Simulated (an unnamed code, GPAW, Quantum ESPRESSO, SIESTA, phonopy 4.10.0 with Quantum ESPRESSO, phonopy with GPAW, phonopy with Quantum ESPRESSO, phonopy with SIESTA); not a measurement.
## LiCa (Pm-3m): zone-centre modes from displaced atoms

Aim: the zone-centre modes of LiCa (Pm-3m) from the forces on displaced atoms, in more than one program.

Main program and level: Quantum ESPRESSO 7.5; DFT LDA, scalar-relativistic, plane waves, JTH PAW pseudopotentials (first level).

The structure was built from a prototype and need not be the compound's stable phase.

## 1. The structure

The structure is cubic, space group Pm-3m (No. 221). Conventional cell: a = 3.912 Å, b = 3.912 Å, c = 3.912 Å, α = 90.00°, β = 90.00°, γ = 90.00°. Nearest to Ca lie 8 Li at 3.39 Å. Li has 8 Ca at 3.39 Å nearest. Farther neighbours are not listed.

As a file:

```cif
data_structure
_symmetry_space_group_name_H-M 'Pm-3m'
_symmetry_Int_Tables_number 221
_cell_length_a 3.9116
_cell_length_b 3.9116
_cell_length_c 3.9116
_cell_angle_alpha 90.000
_cell_angle_beta 90.000
_cell_angle_gamma 90.000
_cell_volume 59.85
loop_
_atom_site_label
_atom_site_type_symbol
_atom_site_symmetry_multiplicity
_atom_site_Wyckoff_symbol
_atom_site_fract_x
_atom_site_fract_y
_atom_site_fract_z
_atom_site_occupancy
Ca1 Ca 1 a 0.00000 0.00000 0.00000 1
Li1 Li 1 b 0.50000 0.50000 0.50000 1
```

## 2. A probe with smearing

A cheap run with smearing and empty bands tells whether the crystal has a gap, which sets the smearing width and the k meshes later on.

This step: DFT PBEsol, scalar-relativistic, plane waves, PAW; PAW set soft_1 (unnamed code).

input.yaml reads:

```yaml
crystal:
  lattice:
    - [3.91160253, 0.0, 0.0]
    - [0.0, 3.91160253, 0.0]
    - [0.0, 0.0, 3.91160253]
  atoms:
    - { symbol: Ca, position: [0.0, 0.0, 0.0] }
    - { symbol: Li, position: [0.5, 0.5, 0.5] }
kpoints:
  mp_grid: { grid: [6, 6, 6] }
hamiltonian:
  xc: pbesol
  pseudopotentials: { kind: paw, paw: { folder: soft_1 }, xc_functional: pbe }
scf:
  occupations: { method: gaussian, width: 0.1 }
output:
  forces: true
  stress: true
  eigenvalues: true
```

Launch:

```
dft run input.yaml --threads 4 --pin off --max-ram 9216MiB --backend cpu --events-out ev --progress --plain --runs-dir out
```

Numbers of over 12 decimals in the logs are rounded to 6 here.

The log of the run:

```text
Engine: dft, aarch64-unknown-linux-gnu
Pseudopotentials: kind: paw
Pseudopotential: Ca, paw, valence charge 10, recommended cutoff 420 eV (normal), soft_1/Ca.paw
Pseudopotential: Li, paw, valence charge 3, recommended cutoff 420 eV (normal), soft_1/Li.paw
Functional definition: PBEsol
  exchange = pbesol_x
  correlation = pbesol_c
Crystal: 2 atoms, lattice volume = 59.850 Å³
Basis set: ecut = 420 eV, 1189 PW (Γ), exchange–correlation on 54×54×54 points (8 copies of the dense FFT grid, shifted against one another)
Bands: 11, of which v1, the nominal top of the filled ones, is band 7 counted from 1 (6 counted from 0)
Symmetry: 48 space group operations
Space group: Pm-3m (ITA 221), of the structure as read, at distance tolerance 3.9e-5 Å
k-points: 20 of 216
Non-local potential: Ca, projectors of the file, l = 0: 3, l = 1: 2, l = 2: 2
Non-local potential: Li, projectors of the file, l = 0: 3, l = 1: 2, l = 2: 1
[...]
E_ewald      = -657.808157
  E_core_change = 0.118794  (= ΣΔE_core)
  E_smearing   = -0.011266  (= −TS)
  E_closure    = -0.000000  (closes the sum)
  Σ components = -1996.707106   (vs F -1996.707106, Δ=0.00e0)
--- Forces (eV/Å), atoms counted from 1 ---
  atom   1  Ca    -0.00000000     0.00000000     0.00000000
  atom   2  Li     0.00000000    -0.00000000    -0.00000000
  max |Σ_I F_I| component: 1.04e-30 eV/Å
--- Stress (GPa, compression-positive) ---
        0.280162      -0.000000       0.000000
        0.000000       0.280162       0.000000
        0.000000      -0.000000       0.280162
  P = ⅓ Tr σ = 0.2802 GPa (2.802 kbar)
--- Band table (eV; the first three rows and the last of 20) ---
  k-point 0: bands = [... 3 lower, -18.8884, -18.8884, -0.0694, 4.9635, 4.9635, 7.5928, 7.5928, 7.5928]
  k-point 1: bands = [... 3 lower, -18.8867, -18.8867, 0.2040, 4.6668, 5.0808, 7.0043, 7.0043, 7.6206]
  k-point 2: bands = [... 3 lower, -18.8834, -18.8834, 0.9668, 3.6415, 5.3452, 6.4333, 6.4333, 7.6774]
  k-point 19: bands = [... 3 lower, -18.9473, -18.9473, 3.9136, 3.9136, 3.9136, 7.2515, 7.2515, 7.2515]
[key lines of the parts left out:]
SCF converged after 6 iterations
Free energy (F): -1996.707106 eV
Fermi energy:    3.884560 eV
```

Elapsed: 2.7 s, on 4 threads of Arm Neoverse V1, shared host; peak memory 0.32 GiB; 3.4 s of CPU time.

Numbers from this step:

```yaml
pressure: 0.2802 GPa
volume_per_atom: 29.93 Å³
gap_on_the_k_mesh: 0 eV
```

No gap opens on this mesh, so smearing is kept; the start stands at 0.28 GPa.

## 3. The level's own cell, Quantum ESPRESSO LDA

A level has its own equilibrium cell, which is sought here; levels that aren't relaxed below take the first one's cell. Plane waves with JTH PAW potentials: the basis doesn't move with the atoms and converges with the cutoff.

This step: DFT LDA, scalar-relativistic, plane waves, JTH PAW pseudopotentials (Quantum ESPRESSO 7.5).

relax.py reads:

```python
import os
import numpy as np
from ase.io import read, write
from ase.calculators.espresso import Espresso, EspressoProfile
from ase.constraints import FixSymmetry
from ase.optimize import BFGS
from ase.filters import FrechetCellFilter

def calculator(label):
    return Espresso(profile=EspressoProfile(command='mpirun -n 4 pw.x -nk 4', pseudo_dir=os.path.abspath('pseudo')), directory=label,
                    pseudopotentials={'Ca': 'Ca.upf', 'Li': 'Li.upf'}, kpts=(12, 12, 12),
                    input_data=dict(ecutwfc=68.0, ecutrho=340.0, occupations='smearing', smearing='fd', degauss=0.00735, conv_thr=1e-10,
                                    mixing_beta=0.7, electron_maxstep=200, tprnfor=True, tstress=True, disk_io='none'))

atoms = read('POSCAR')
atoms.set_constraint(FixSymmetry(atoms, symprec=1e-3))
atoms.calc = calculator('relax')
opt = BFGS(FrechetCellFilter(atoms), trajectory='relax.traj')
if not opt.run(fmax=0.002, steps=80):
    raise RuntimeError('relaxation not converged')
print('cell', atoms.cell.cellpar().round(4), 'volume per atom', round(atoms.get_volume() / len(atoms), 4))
```

POSCAR reads:

```
Ca Li
 1.0000000000000000
     3.9116025300000001    0.0000000000000000    0.0000000000000000
     0.0000000000000000    3.9116025300000001    0.0000000000000000
     0.0000000000000000    0.0000000000000000    3.9116025300000001
 Ca  Li 
   1   1
Direct
  0.0000000000000000  0.0000000000000000  0.0000000000000000
  0.4999999999999999  0.4999999999999999  0.4999999999999999
```

Launch:

```
python relax.py
```

The log of the run:

```text
[clock times left out]
Step          Energy          fmax
BFGS:    0    -1972.945609        0.120839
BFGS:    1    -1972.946210        0.112606
BFGS:    2    -1972.950126        0.001561
cell [ 3.8624  3.8624  3.8624 90.     90.     90.    ] volume per atom 28.809
```

The steps of the relaxation:

```csv
step,energy less that of the first step (eV),volume (Å³)
1,0.0000,59.85
2,-0.0006,59.70
3,-0.0045,57.62
```

```csv
"conventional cell, symmetrised",before,after,change
a (Å),3.912,3.862,-1.3 %
b (Å),3.912,3.862,-1.3 %
c (Å),3.912,3.862,-1.3 %
volume (Å³/atom),29.93,28.81,-3.7 %
```

The relaxed structure:

```
CELL_PARAMETERS angstrom
3.86236 0.00000 0.00000
0.00000 3.86236 0.00000
0.00000 0.00000 3.86236
ATOMIC_POSITIONS crystal
Ca 0.00000 0.00000 0.00000
Li 0.50000 0.50000 0.50000
```

Worked out from the results:

| Quantity | Value |
| --- | --- |
| volume per atom | 28.81 Å³ |

The cutoff is raised for this step, since the stress converges more slowly than the forces and a low one would shrink the cell.

## 4. Displaced cells, Quantum ESPRESSO LDA (own cell)

At the zone centre all cells move alike, so single atoms of the unit cell are moved, by 0.03 Å along the few directions that symmetry leaves unlike.

forces.py reads:

```python
import os
import numpy as np
from ase.io import read, write
from ase.calculators.espresso import Espresso, EspressoProfile
from glob import glob

def calculator(label):
    return Espresso(profile=EspressoProfile(command='mpirun -n 4 pw.x -nk 4', pseudo_dir=os.path.abspath('pseudo')), directory=label,
                    pseudopotentials={'Ca': 'Ca.upf', 'Li': 'Li.upf'}, kpts=(12, 12, 12),
                    input_data=dict(ecutwfc=50.0, ecutrho=250.0, occupations='smearing', smearing='fd', degauss=0.00735, conv_thr=1e-10,
                                    mixing_beta=0.7, electron_maxstep=200, tprnfor=True, tstress=False, disk_io='none'))

forces = []
for name in sorted(glob('POSCAR-*')):
    atoms = read(name, format='vasp')
    atoms.calc = calculator(name.replace('POSCAR', 'disp'))
    forces.append(atoms.get_forces())
    print(name, 'energy', round(atoms.get_potential_energy(), 6), 'eV  largest force', round(float(abs(forces[-1]).max()), 5), 'eV/A', flush=True)
np.save('forces.npy', np.array(forces))
```

POSCAR reads:

```
Ca Li
 1.0000000000000000
     3.8623577000000000    0.0000000000000000    0.0000000000000000
     0.0000000000000000    3.8623577000000000    0.0000000000000000
     0.0000000000000000    0.0000000000000000    3.8623577000000000
 Ca  Li 
   1   1
Direct
  0.0000000000000000  0.0000000000000000  0.0000000000000000
  0.4999999999999999  0.4999999999999999  0.4999999999999999
```

displace.py reads:

```python
import phonopy
from phonopy.interface.calculator import read_crystal_structure, write_supercells_with_displacements

cell, info = read_crystal_structure('POSCAR', interface_mode='vasp')
ph = phonopy.Phonopy(cell, supercell_matrix=[1, 1, 1], primitive_matrix='P')
ph.generate_displacements(distance=0.03)
write_supercells_with_displacements('vasp', ph.supercell, ph.supercells_with_displacements)
ph.save('phonopy_disp.yaml')
print(len(ph.supercells_with_displacements), 'displaced supercells of', len(ph.supercell), 'atoms')
```

Launch:

```
python displace.py
python forces.py
```

The log of the run:

```text
POSCAR-001 energy -1972.941939 eV  largest force 0.04779 eV/A
POSCAR-002 energy -1972.941939 eV  largest force 0.04774 eV/A
```

The largest force component is 0.048 eV/Å. The forces are taken at 50 Ry, well under the cutoff of the relaxation, so they carry a larger basis error.

## 5. Force constants by phonopy, Quantum ESPRESSO LDA (own cell)

Forces over shifts give the constants, symmetry fills in the rest, and the drift of the forces is removed so that the acoustic modes vanish at Γ.

phonons.py reads:

```python
import numpy as np
import phonopy

ph = phonopy.load('phonopy_disp.yaml', produce_fc=False, is_nac=False)
f = np.load('forces.npy')
ph.forces = f - f.mean(axis=1, keepdims=True)
ph.produce_force_constants()
ph.symmetrize_force_constants()
ph.run_qpoints([[0, 0, 0]])
print('THz', np.round(ph.qpoints.frequencies[0], 3))
ph.set_irreps([0, 0, 0], degeneracy_tolerance=0.05)
ph.show_irreps()
```

Launch:

```
python phonons.py
```

The log of the run:

```text
THz [0.   0.   0.   8.11 8.11 8.11]

-------------------------------
  Irreducible representations
-------------------------------
q-point: [0. 0. 0.]
Point group: m-3m
Point group at q-point: m-3m

Original rotation matrices:

     1         2         3         4         5         6
 --------  --------  --------  --------  --------  --------
  1  0  0  -1  0  0   0 -1  0   0  1  0  -1  0  0   1  0  0
  0  1  0   0 -1  0   1  0  0  -1  0  0   0 -1  0   0  1  0
  0  0  1   0  0 -1   0  0  1   0  0 -1   0  0  1   0  0 -1

     7         8         9        10        11        12
 --------  --------  --------  --------  --------  --------
  0  1  0   0 -1  0   1  0  0  -1  0  0   0 -1  0   0  1  0
 -1  0  0   1  0  0   0 -1  0   0  1  0  -1  0  0   1  0  0
  0  0  1   0  0 -1   0  0 -1   0  0  1   0  0 -1   0  0  1

    13        14        15        16        17        18
 --------  --------  --------  --------  --------  --------
 -1  0  0   1  0  0   0  1  0   0 -1  0   0  0  1   0  0 -1
  0  1  0   0 -1  0   1  0  0  -1  0  0   1  0  0  -1  0  0
  0  0 -1   0  0  1   0  0 -1   0  0  1   0  1  0   0 -1  0

    19        20        21        22        23        24
 --------  --------  --------  --------  --------  --------
  0  0  1   0  0 -1   0  0  1   0  0 -1   0  0  1   0  0 -1
  0 -1  0   0  1  0  -1  0  0   1  0  0   0  1  0   0 -1  0
  1  0  0  -1  0  0   0 -1  0   0  1  0  -1  0  0   1  0  0

    25        26        27        28        29        30
 --------  --------  --------  --------  --------  --------
  0  0 -1   0  0  1   0  0 -1   0  0  1   0  0 -1   0  0  1
  1  0  0  -1  0  0   0 -1  0   0  1  0  -1  0  0   1  0  0
  0 -1  0   0  1  0  -1  0  0   1  0  0   0  1  0   0 -1  0

    31        32        33        34        35        36
 --------  --------  --------  --------  --------  --------
  0  0 -1   0  0  1   0  1  0   0 -1  0   1  0  0  -1  0  0
[...]
37        38        39        40        41        42
 --------  --------  --------  --------  --------  --------
[...]
43        44        45        46        47        48
 --------  --------  --------  --------  --------  --------
[...]
Transformation matrix:

 1.000  0.000  0.000
 0.000  1.000  0.000
 0.000  0.000  1.000

Rotation matrices after transformation matrix:

     E         i        C4        S4       C4^2       sgh
 --------  --------  --------  --------  --------  --------
[...]
C4        S4       C4^2       sgh       C2        sgd
 --------  --------  --------  --------  --------  --------
[...]
C4^2       sgh       C2        sgd       C3        S6
 --------  --------  --------  --------  --------  --------
[...]
C2        sgd       C3        S6        C4        S4
 --------  --------  --------  --------  --------  --------
[...]
C3        S6        C2        sgd       C3        S6
 --------  --------  --------  --------  --------  --------
[...]
C4        S4        C3        S6        C4        S4
 --------  --------  --------  --------  --------  --------
[...]
0  1  0   0 -1  0   0  0  1   0  0 -1   0  0  1   0  0 -1
  1  0  0  -1  0  0   1  0  0  -1  0  0   0 -1  0   0  1  0

    C3        S6        C2        sgd       C3        S6
 --------  --------  --------  --------  --------  --------
  0 -1  0   0  1  0  -1  0  0   1  0  0   0 -1  0   0  1  0
  0  0  1   0  0 -1   0  0  1   0  0 -1   0  0 -1   0  0  1
 -1  0  0   1  0  0   0  1  0   0 -1  0   1  0  0  -1  0  0

    C2        sgd       C3        S6        C4        S4
 --------  --------  --------  --------  --------  --------
 -1  0  0   1  0  0   0  1  0   0 -1  0   1  0  0  -1  0  0
  0  0 -1   0  0  1   0  0 -1   0  0  1   0  0 -1   0  0  1
  0 -1  0   0  1  0  -1  0  0   1  0  0   0  1  0   0 -1  0

Character table:

  1 (  -0.000): T1u
    ( 3,   0.0) ( 3, 180.0) ( 1,   0.0) ( 1, 180.0) ( 1, 180.0) ( 1,   0.0)
    ( 1,   0.0) ( 1, 180.0) ( 1, 180.0) ( 1,   0.0) ( 1, 180.0) ( 1,   0.0)
    ( 1, 180.0) ( 1,   0.0) ( 1, 180.0) ( 1,   0.0) ( 0,   0.0) ( 0,   0.0)
    ( 1, 180.0) ( 1,   0.0) ( 0,   0.0) ( 0,   0.0) ( 1,   0.0) ( 1, 180.0)
    ( 0,   0.0) ( 0,   0.0) ( 1, 180.0) ( 1,   0.0) ( 0,   0.0) ( 0,   0.0)
    ( 1,   0.0) ( 1, 180.0) ( 0,   0.0) ( 0,   0.0) ( 1,   0.0) ( 1, 180.0)
    ( 0,   0.0) ( 0,   0.0) ( 1, 180.0) ( 1,   0.0) ( 0,   0.0) ( 0,   0.0)
    ( 1, 180.0) ( 1,   0.0) ( 0,   0.0) ( 0,   0.0) ( 1,   0.0) ( 1, 180.0)

  4 (   8.110): T1u
    ( 3,   0.0) ( 3, 180.0) ( 1,   0.0) ( 1, 180.0) ( 1, 180.0) ( 1,   0.0)
    ( 1,   0.0) ( 1, 180.0) ( 1, 180.0) ( 1,   0.0) ( 1, 180.0) ( 1,   0.0)
    ( 1, 180.0) ( 1,   0.0) ( 1, 180.0) ( 1,   0.0) ( 0,   0.0) ( 0,   0.0)
    ( 1, 180.0) ( 1,   0.0) ( 0,   0.0) ( 0,   0.0) ( 1,   0.0) ( 1, 180.0)
    ( 0,   0.0) ( 0,   0.0) ( 1, 180.0) ( 1,   0.0) ( 0,   0.0) ( 0,   0.0)
    ( 1,   0.0) ( 1, 180.0) ( 0,   0.0) ( 0,   0.0) ( 1,   0.0) ( 1, 180.0)
    ( 0,   0.0) ( 0,   0.0) ( 1, 180.0) ( 1,   0.0) ( 0,   0.0) ( 0,   0.0)
    ( 1, 180.0) ( 1,   0.0) ( 0,   0.0) ( 0,   0.0) ( 1,   0.0) ( 1, 180.0)
```

Numbers from this step:

```
highest optical zone-centre mode (no LO-TO term) : 270.5 cm⁻¹
lowest optical zone-centre mode                  : 270.5 cm⁻¹
```

No LO-TO term; unit eigenvectors of the mass-weighted matrix. Modes at Γ, with each element's share of the kinetic energy:

```csv
mode,frequency (cm⁻¹),symmetry,Ca %,Li %
1,0.0,T1u,85,15
2,0.0,T1u,85,15
3,0.0,T1u,85,15
4,270.5,T1u,15,85
5,270.5,T1u,15,85
6,270.5,T1u,15,85
```

Displacements in mode 4 (270.5 cm⁻¹), the largest set to 1:
```
Ca1  0.00  0.00 -0.17
Li2  0.00  0.00  1.00
```

The lowest optical mode at Γ lies at 271 cm⁻¹.

## 6. The level's own cell, GPAW LDA

A level has its own equilibrium cell, which is sought here; levels that aren't relaxed below take the first one's cell. Plane waves don't move with the atoms and converge with the cutoff; the PAW setups add fixed atomic parts.

This step: DFT LDA, scalar-relativistic, plane waves, GPAW PAW setups (GPAW 26.7.0).

relax.py reads:

```python
import os
import numpy as np
from ase.io import read, write
from gpaw import GPAW, PW, FermiDirac
from ase.constraints import FixSymmetry
from ase.optimize import BFGS
from ase.filters import FrechetCellFilter

def calculator(label):
    return GPAW(mode=PW(850), xc='LDA', kpts={'size': (12, 12, 12), 'gamma': True}, occupations=FermiDirac(0.1),
                convergence={'forces': 1e-4, 'density': 1e-7}, maxiter=200, txt=label + '.txt')

atoms = read('POSCAR')
atoms.set_constraint(FixSymmetry(atoms, symprec=1e-3))
atoms.calc = calculator('relax')
opt = BFGS(FrechetCellFilter(atoms), trajectory='relax.traj')
if not opt.run(fmax=0.002, steps=80):
    raise RuntimeError('relaxation not converged')
print('cell', atoms.cell.cellpar().round(4), 'volume per atom', round(atoms.get_volume() / len(atoms), 4))
```

POSCAR is that of step 4.

Launch:

```
mpirun -n 4 gpaw python relax.py
```

The log of the run:

```text
[clock times left out]
Step          Energy          fmax
BFGS:    0       -4.360521        0.023087
BFGS:    1       -4.360543        0.021421
BFGS:    2       -4.360687        0.000113
cell [ 3.8712  3.8712  3.8712 90.     90.     90.    ] volume per atom 29.0072
cell [ 3.8712  3.8712  3.8712 90.     90.     90.    ] volume per atom 29.0072
cell [ 3.8712  3.8712  3.8712 90.     90.     90.    ] volume per atom 29.0072
cell [ 3.8712  3.8712  3.8712 90.     90.     90.    ] volume per atom 29.0072
```

Relaxation path:

```csv
step,energy less that of the first step (eV),volume (Å³)
1,0.0000,57.62
2,0.0000,57.65
3,-0.0002,58.01
```

```csv
"conventional cell, symmetrised",before,after,change
a (Å),3.862,3.871,+0.2 %
b (Å),3.862,3.871,+0.2 %
c (Å),3.862,3.871,+0.2 %
volume (Å³/atom),28.81,29.01,+0.7 %
```

The relaxed structure:

```
CELL_PARAMETERS angstrom
3.87120 0.00000 0.00000
0.00000 3.87120 0.00000
0.00000 0.00000 3.87120
ATOMIC_POSITIONS crystal
Ca 0.00000 0.00000 0.00000
Li 0.50000 0.50000 0.50000
```

Numbers from this step:

| Quantity | Value |
| --- | --- |
| volume per atom | 29.01 Å³ |

Its volume is 0.7 % above that of the first level. The cutoff is raised for this step, since the stress converges more slowly than the forces and a low one would shrink the cell.

## 7. Forces on displaced atoms, GPAW LDA (own cell)

forces.py reads:

```python
import os
import numpy as np
from ase.io import read, write
from gpaw import GPAW, PW, FermiDirac
from glob import glob
from ase.parallel import parprint, world

def calculator(label):
    return GPAW(mode=PW(650), xc='LDA', kpts={'size': (12, 12, 12), 'gamma': True}, occupations=FermiDirac(0.1),
                convergence={'forces': 1e-4, 'density': 1e-7}, maxiter=200, txt=label + '.txt')

forces = []
for name in sorted(glob('POSCAR-*')):
    atoms = read(name, format='vasp')
    atoms.calc = calculator(name.replace('POSCAR', 'disp'))
    forces.append(atoms.get_forces())
    parprint(name, 'energy', round(atoms.get_potential_energy(), 6), 'eV  largest force', round(float(abs(forces[-1]).max()), 5), 'eV/A', flush=True)
if world.rank == 0:
    np.save('forces.npy', np.array(forces))
```

POSCAR reads:

```
Ca Li
 1.0000000000000000
     3.8711962999999994    0.0000000000000000    0.0000000000000000
     0.0000000000000000    3.8711962999999994    0.0000000000000000
     0.0000000000000000    0.0000000000000000    3.8711962999999994
 Ca  Li 
   1   1
Direct
  0.0000000000000000  0.0000000000000000  0.0000000000000000
  0.5000000000000000  0.5000000000000000  0.5000000000000000
```

displace.py is that of step 4.

Launch:

```
python displace.py
mpirun -n 4 gpaw python forces.py
```

The log of the run:

```text
POSCAR-001 energy -4.326958 eV  largest force 0.04733 eV/A
POSCAR-002 energy -4.326958 eV  largest force 0.04733 eV/A
```

Numbers from this step:

```yaml
net_force_left_over_by_displaced_cell: 0, 0 eV/Å
```

The largest force component is 0.047 eV/Å. The forces are taken at 650 eV, well under the cutoff of the relaxation, so they carry a larger basis error.

(Continued in part 2 of 2.)

[Host names and launcher messages were left out of these logs when they were recorded.]

[Logs are printed without paths, hosts, clocks, repeated set-up lines and the standing remarks that a program may print on its own settings, such as how far it seeks lower states.]

[Hosts, paths, dates, database ids (printed as entryN), source tags and the programs' standing remarks are cut or masked in the printed files.]
